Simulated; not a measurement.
# Dielectric response of CaF2 (110) films, part 2 of 2

How well do thin fluorite CaF2 (110) films screen a perpendicular field?

Plane-wave DFT, PBEsol, built-in PAW.

So far. Step 11 (Single point, 18 atoms, units 6, field -0.1 V/Å): The dipole is -0.0784 e·Å, and the gap on the mesh 5.333 eV. Step 12 (Response with the atoms held, 18 atoms, units 6): The induced dipole is that of a conductor 6.73 Å thick.

## (13) Relaxation, 27 atoms, units 9

This step: plane-wave DFT, PBEsol, built-in PAW.

System of this step: CaF2 (110), 9 units. The cell holds 27 atoms: 9 Ca and 18 F. Its edges and angles: a = 3.861 Å, b = 5.460 Å, c = 33.443 Å, α = 90.0°, β = 90.0°, γ = 90.0°. It derives from CaF2 (fluorite CaF2). Vacuum lies along c.

File input.yaml:

```yaml
crystal:
  lattice:
    - [3.86080303, 0.0, 0.0]
    - [0.0, 5.46, 0.0]
    - [0.0, 0.0, 33.4432121011]
  atoms:
    - { symbol: Ca, position: [0.5, 0.5, 0.2691129062] }
    - { symbol: F, position: [0.0, 0.75, 0.2691129062] }
    - { symbol: F, position: [0.0, 0.25, 0.2691129062] }
    - { symbol: Ca, position: [0.0, 0.0, 0.3268346796] }
    - { symbol: F, position: [0.5, 0.25, 0.3268346796] }
    - { symbol: F, position: [0.5, 0.75, 0.3268346796] }
    - { symbol: Ca, position: [0.5, 0.5, 0.3845564531] }
    - { symbol: F, position: [0.0, 0.75, 0.3845564531] }
[... 15 atom lines left out ...]
    - { symbol: F, position: [0.5, 0.75, 0.6731653204] }
    - { symbol: Ca, position: [0.5, 0.5, 0.7308870938] }
    - { symbol: F, position: [0.0, 0.75, 0.7308870938] }
    - { symbol: F, position: [0.0, 0.25, 0.7308870938] }
kpoints:
  mp_grid: { grid: [8, 6, 1] }
hamiltonian:
  xc: pbesol
scf:
  occupations: { method: fixed }
  convergence: { dr2_threshold: 1.0e-09 }
efield:
  axis: 3
  dipole_correction: true
  ramp_position: 0.97
  ramp_width: 0.06
relax:
  f_tol: 0.003
  max_steps: 100
output:
  eigenvalues: true
  dos: { projected: true, e_range: [-7, 7] }
  write_potential: true
  write_density: true
  volumetric_format: npy
checkpoint:
  write: rel9.run
  compress: false
  write_wavefunctions: false
```

Started as:

```sh
$ dft run input.yaml --threads 4 --pin off --max-ram 12288MiB --backend cpu --events-out ev --progress --plain --runs-dir out
```

Run time: 7.4 min. Hardware: 4 threads of Arm Neoverse V2, shared host; peak memory 2.7 GiB; 29 min of CPU time.

The steps of the relaxation:

| step | energy less that of the first step (eV) | largest force component (eV/Å) |
| --- | --- | --- |
| 1 | 0.0000 | 1.4270 |
| 2 | -0.3466 | 0.3004 |
| 3 | -0.4072 | 0.1324 |
| 4 | -0.4164 | 0.0589 |
| 5 | -0.4110 | 0.1852 |
| 6 | -0.4171 | 0.0008 |

Relaxation step 5 was tried and not accepted.

The run keeps the 4 symmetry operations that it works with, so distortions that break them were not tested.

The atoms that moved most (Å):

| atom | dx | dy | dz | length |
| --- | --- | --- | --- | --- |
| Ca25 | 0.000 | 0.000 | -0.276 | 0.276 |
| Ca1 | 0.000 | 0.000 | 0.276 | 0.276 |
| F27 | 0.000 | 0.077 | -0.101 | 0.127 |
| F26 | 0.000 | -0.077 | -0.101 | 0.127 |
| F3 | 0.000 | 0.077 | 0.101 | 0.127 |
| F2 | 0.000 | -0.077 | 0.101 | 0.127 |
| F5 | 0.000 | -0.012 | 0.100 | 0.101 |
| F6 | 0.000 | 0.012 | 0.100 | 0.101 |

Running mean over 1.93 Å of the planar mean; the ramp of the sawtooth is left out. The electron's electrostatic potential energy less the highest filled level by z:

| z (Å) | electron's electrostatic potential energy less the highest filled level (eV) |
| --- | --- |
| 4 | 6.75 |
| 5 | 6.75 |
| 6 | 6.75 |
| 7 | 6.69 |
| 8 | 4.65 |
| 9 | 0.00179 |
| 10 | -1.59 |
| 11 | -0.891 |
| 12 | -0.427 |
| 13 | -0.548 |
| 14 | -0.867 |
| 15 | -0.663 |
| 16 | -0.692 |
| 17 | -0.600 |
| 18 | -0.704 |
| 19 | -0.763 |
| 20 | -0.740 |
| 21 | -0.416 |
| 22 | -0.573 |
| 23 | -1.50 |
| 24 | -0.813 |
| 25 | 2.01 |
| 26 | 6.48 |
| 27 | 6.74 |
| 28 | 6.75 |
| 29 | 6.75 |
| 30 | 6.75 |

The relaxation took 6 steps and lowered the energy by 0.42 eV; the largest force on the free atoms ends at 8.0e-4 eV/Å.

The gap is 5.86 eV, with the valence edge 6.75 eV and the conduction edge 0.89 eV under the upper vacuum level.

## (14) Atoms held, 27 atoms, units 9, field 0.1 V/Å

File input.yaml:

```yaml
crystal:
  lattice:
    - [3.86080303, 0.0, 0.0]
    - [0.0, 5.46, 0.0]
    - [0.0, 0.0, 33.4432121011]
  atoms:
    - { symbol: Ca, position: [0.5, 0.5, 0.2773714782] }
    - { symbol: F, position: [0.0, 0.7358242626, 0.2721329288] }
    - { symbol: F, position: [0.0, 0.2641757374, 0.2721329288] }
    - { symbol: Ca, position: [0.0, 0.0, 0.3265051446] }
    - { symbol: F, position: [0.5, 0.2478070833, 0.3298257573] }
    - { symbol: F, position: [0.5, 0.7521929167, 0.3298257573] }
    - { symbol: Ca, position: [0.5, 0.5, 0.3870751152] }
    - { symbol: F, position: [0.0, 0.7492108781, 0.3857985849] }
[... 15 atom lines left out ...]
    - { symbol: F, position: [0.5, 0.7521929192, 0.6701742442] }
    - { symbol: Ca, position: [0.5, 0.5, 0.7226285216] }
    - { symbol: F, position: [0.0, 0.7358242626, 0.7278670712] }
    - { symbol: F, position: [0.0, 0.2641757374, 0.7278670712] }
kpoints:
  mp_grid: { grid: [8, 6, 1] }
hamiltonian:
  xc: pbesol
scf:
  occupations: { method: fixed }
  convergence: { dr2_threshold: 1.0e-10 }
efield:
  axis: 3
  dipole_correction: true
  ramp_position: 0.97
  ramp_width: 0.06
  amplitude: 0.1
output:
  write_potential: true
  write_density: true
  volumetric_format: npy
```

The job ended after 96 s (4 threads; peak memory 3.1 GiB; 6.3 min of CPU time).

The dipole is 0.116 e·Å, and the gap on the mesh 5.066 eV.

## (15) Single point, 27 atoms, units 9, field -0.1 V/Å

input.yaml: that of step 14 with these lines changed.

```diff
@@ -45,3 +45,3 @@
   ramp_width: 0.06
-  amplitude: 0.1
+  amplitude: -0.1
 output:
```

Run time: 97 s. Hardware: 4 threads; peak memory 3.1 GiB; 6.4 min of CPU time.

The dipole is -0.116 e·Å, and the gap on the mesh 5.066 eV.

## (16) Response with the atoms held, 27 atoms, units 9

This step: plane-wave DFT, PBEsol, built-in PAW; response to a field along the normal, atoms held.

Local field over the applied field, running mean. From the potentials at -0.1 and 0.1 V/Å; running mean over 1.93 Å, taken twice. Table of local field over applied field by z:

| z (Å) | local field over applied field |
| --- | --- |
| 5 | 0.999 |
| 6 | 0.990 |
| 7 | 0.925 |
| 8 | 0.726 |
| 9 | 0.498 |
| 10 | 0.412 |
| 11 | 0.423 |
| 12 | 0.436 |
| 13 | 0.432 |
| 14 | 0.430 |
| 15 | 0.431 |
| 16 | 0.432 |
| 17 | 0.431 |
| 18 | 0.432 |
| 19 | 0.430 |
| 20 | 0.430 |
| 21 | 0.435 |
| 22 | 0.432 |
| 23 | 0.412 |
| 24 | 0.440 |
| 25 | 0.615 |
| 26 | 0.853 |
| 27 | 0.974 |
| 28 | 0.997 |
| 29 | 1.000 |

The induced dipole is that of a conductor 9.99 Å thick.

## (17) Relaxing in the field, 27 atoms, units 9, field 0.05 V/Å

This step: plane-wave DFT, PBEsol, built-in PAW.

The same pair of relaxations in the field for this thickness.

input.yaml: that of step 15 with these lines changed.

```diff
@@ -45,3 +45,6 @@
   ramp_width: 0.06
-  amplitude: -0.1
+  amplitude: 0.05
+relax:
+  f_tol: 0.0006
+  max_steps: 70
 output:
```

Wall time 3.7 min (4 threads); peak memory 2.5 GiB; 15 min of CPU time.

Hardly anything moved in the relaxation; the energy changed by under 0.2 meV an atom.

The relaxation took 5 steps and lowered the energy by 8.1e-4 eV; the largest force on the free atoms ends at 3.5e-4 eV/Å.

The dipole is 0.0907 e·Å, and the gap on the mesh 5.727 eV.

## (18) Relaxing in the field, 27 atoms, units 9, field -0.05 V/Å

input.yaml: that of step 17 with these lines changed.

```diff
@@ -45,3 +45,3 @@
   ramp_width: 0.06
-  amplitude: 0.05
+  amplitude: -0.05
 relax:
```

Run time: 3.6 min. Hardware: 4 threads; peak memory 2.5 GiB; 14 min of CPU time.

No atom moved by 0.005 Å in the relaxation.

The relaxation took 5 steps and lowered the energy by 8.1e-4 eV; the largest force on the free atoms ends at 3.5e-4 eV/Å.

The dipole is -0.0907 e·Å, and the gap on the mesh 5.727 eV.

## (19) Response with the atoms relaxed, 27 atoms, units 9

This step: plane-wave DFT, PBEsol, built-in PAW; response to a field along the normal, atoms relaxed.

This step gave:

```yaml
equivalent_conductor_thickness_p_eps_0ae: 15.57 Å
inner_field_over_outer_field: 0.1284
local_eps_in_the_middle: 7.788
```

Local field over the applied field, running mean. From the potentials at -0.05 and 0.05 V/Å; running mean over 1.93 Å, taken twice. Local field over applied field against z:

z (Å), local field over applied field and a bar:
```
        5      0.999 ##############################
        6      0.990 ##############################
        7      0.876 ##########################
        8      0.578 #################
        9      0.216 ######
       10      0.001 
       11      0.071 ##
       12      0.181 #####
       13      0.136 ####
       14      0.107 ###
       15      0.124 ####
       16      0.128 ####
       17      0.129 ####
       18      0.136 ####
       19      0.110 ###
       20      0.101 ###
       21      0.167 #####
       22      0.164 #####
       23      0.030 #
       24      0.055 ##
       25      0.386 ############
       26      0.781 #######################
       27      0.968 #############################
       28      0.997 ##############################
       29      1.000 ##############################
```

The induced dipole is that of a conductor 15.57 Å thick.

## (20) Electronic ε from the series

This step: plane-wave DFT, PBEsol, built-in PAW; permittivity from the thickness series, atoms held.

Each added layer adds t(1 − 1/ε) to the dipole term, so the slope against thickness gives ε without a choice of where the film ends.

Numbers from this step:

```yaml
slope: 0.5704
intercept_of_the_fit: 1.293 Å
eps_of_the_interior: 2.328
```

Table of equivalent conductor thickness by distance between the outer atoms:

| distance between the outer atoms (Å) | equivalent conductor thickness (Å) |
| --- | --- |
| 5.73 | 4.56 |
| 9.53 | 6.73 |
| 15.24 | 9.99 |

By hand, from the thinnest and the thickest film: slope = (9.986 − 4.558) / (15.241 − 5.728) = 0.571, so ε = 1/(1 − 0.571) = 2.33.

## (21) Static ε from the series

This step: plane-wave DFT, PBEsol, built-in PAW; permittivity from the thickness series, atoms relaxed.

The same fit for the relaxed films. The nearer its slope lies to 1, the more ε hangs on small errors.

This step gave:

```
slope                : 0.8862
intercept of the fit : 2.063 Å
ε of the interior    : 8.790
```

Table of equivalent conductor thickness by distance between the outer atoms:

| distance between the outer atoms (Å) | equivalent conductor thickness (Å) |
| --- | --- |
| 5.73 | 7.14 |
| 15.24 | 15.6 |

By hand, from the thinnest and the thickest film: slope = (15.570 − 7.139) / (15.241 − 5.728) = 0.886, so ε = 1/(1 − 0.886) = 8.79. One nm of such a film has the capacitance of 3.9/8.79 = 0.44 nm of SiO₂ (its equivalent oxide thickness).

## (22) Varying the input

This step: plane-wave DFT, PBEsol, built-in PAW.

System of this step: CaF2 (110), 4 units. The cell holds 12 atoms: 4 Ca and 8 F. Its edges and angles: a = 3.861 Å, b = 5.460 Å, c = 23.791 Å, α = 90.0°, β = 90.0°, γ = 90.0°. It derives from CaF2 (fluorite CaF2). Vacuum lies along c.

A run with a changed input: it repeats the earlier run at 0.1 V/Å, 4 units with scf.n_extra_bands to 2 and accuracy to low.

File input.yaml:

```yaml
crystal:
  lattice:
    - [3.86080303, 0.0, 0.0]
    - [0.0, 5.46, 0.0]
    - [0.0, 0.0, 23.7912045379]
  atoms:
    - { symbol: Ca, position: [0.5, 0.5, 0.3880521542] }
    - { symbol: F, position: [0.0, 0.7356088537, 0.3796102606] }
    - { symbol: F, position: [0.0, 0.2643911463, 0.3796102606] }
    - { symbol: Ca, position: [0.0, 0.0, 0.4547289995] }
    - { symbol: F, position: [0.5, 0.2474200059, 0.4614364298] }
    - { symbol: F, position: [0.5, 0.7525799941, 0.4614364298] }
    - { symbol: Ca, position: [0.5, 0.5, 0.5452709986] }
    - { symbol: F, position: [0.0, 0.7474200031, 0.5385635722] }
    - { symbol: F, position: [0.0, 0.2525799969, 0.5385635722] }
    - { symbol: Ca, position: [0.0, 0.0, 0.6119478451] }
    - { symbol: F, position: [0.5, 0.2356088559, 0.6203897387] }
    - { symbol: F, position: [0.5, 0.7643911441, 0.6203897387] }
kpoints:
  mp_grid: { grid: [8, 6, 1] }
hamiltonian:
  xc: pbesol
scf:
  occupations: { method: fixed }
  convergence: { dr2_threshold: 1.0e-10 }
  n_extra_bands: 2
efield:
  axis: 3
  dipole_correction: true
  ramp_position: 0.9675
  ramp_width: 0.0649
  amplitude: 0.1
output:
  write_potential: true
  write_density: true
  volumetric_format: npy
accuracy: low
```

Run time: 16 s. Hardware: 4 threads; peak memory 1.2 GiB.

| quantity | this run | earlier run | difference |
| --- | --- | --- | --- |
| dipole along the normal (e·Å) | 0.05310 | 0.05310 | -1.5e-7 |
| gap on the k-mesh (eV) | 5.575 | 5.575 | 2.3e-7 |

Nothing in the table moves by 0.01 in its unit (for the dipole 0.5 % and 5e-5 e·Å).

The change did no harm here.

## (23) Varying the input: basis.xc_grid = 4

Another changed input: it repeats the earlier run at 0.1 V/Å, 4 units with basis.xc_grid to 4.

input.yaml: that of step 22 with these lines changed.

```diff
@@ -25,3 +25,2 @@
   convergence: { dr2_threshold: 1.0e-10 }
-  n_extra_bands: 2
 efield:
@@ -36,2 +35,3 @@
   volumetric_format: npy
-accuracy: low
+basis:
+  xc_grid: 4
```

It took 21 s on 4 threads; peak memory 1.6 GiB; 83 s of CPU time.

Numbers from this step:

```yaml
gap_on_the_k_mesh: 5.575 eV
dipole_along_the_normal: 0.05310 e·Å
```

| quantity | this run | earlier run | difference |
| --- | --- | --- | --- |
| dipole along the normal (e·Å) | 0.05310 | 0.05310 | -2.4e-6 |
| gap on the k-mesh (eV) | 5.575 | 5.575 | 2.9e-4 |

Nothing in the table moves by 0.01 in its unit (for the dipole 0.5 % and 5e-5 e·Å).

## (24) What came out

```yaml
electronic_eps_from_the_thickness_series: 2.33
static_eps_from_the_thickness_series: 8.79
local_electronic_eps_middle_of_9_units: 2.32
```

**Reading.** The films give an electronic ε of 2.33 and a static ε of 8.79. The slope of the series and the field inside the thickest film give 2.33 and 2.32, in agreement. Ions raise ε from 2.33 to 8.79. The static value rests on two thicknesses alone. The in-plane lattice constants are held at typed bulk values. Semilocal functionals tend to overestimate the electronic ε a little.

[Logs are printed without paths, hosts, clocks, repeated set-up lines and the standing remarks that a program may print on its own settings, such as how far it seeks lower states.]

[Hosts, paths, dates, database ids (printed as entryN), source tags and the programs' standing remarks are cut or masked in the printed files.]

[Maps of the electrostatic potential energy from the program leave out the sawtooth potential of an applied field or a dipole correction, so their vacuum need not be flat; planar profiles and work functions include it.]
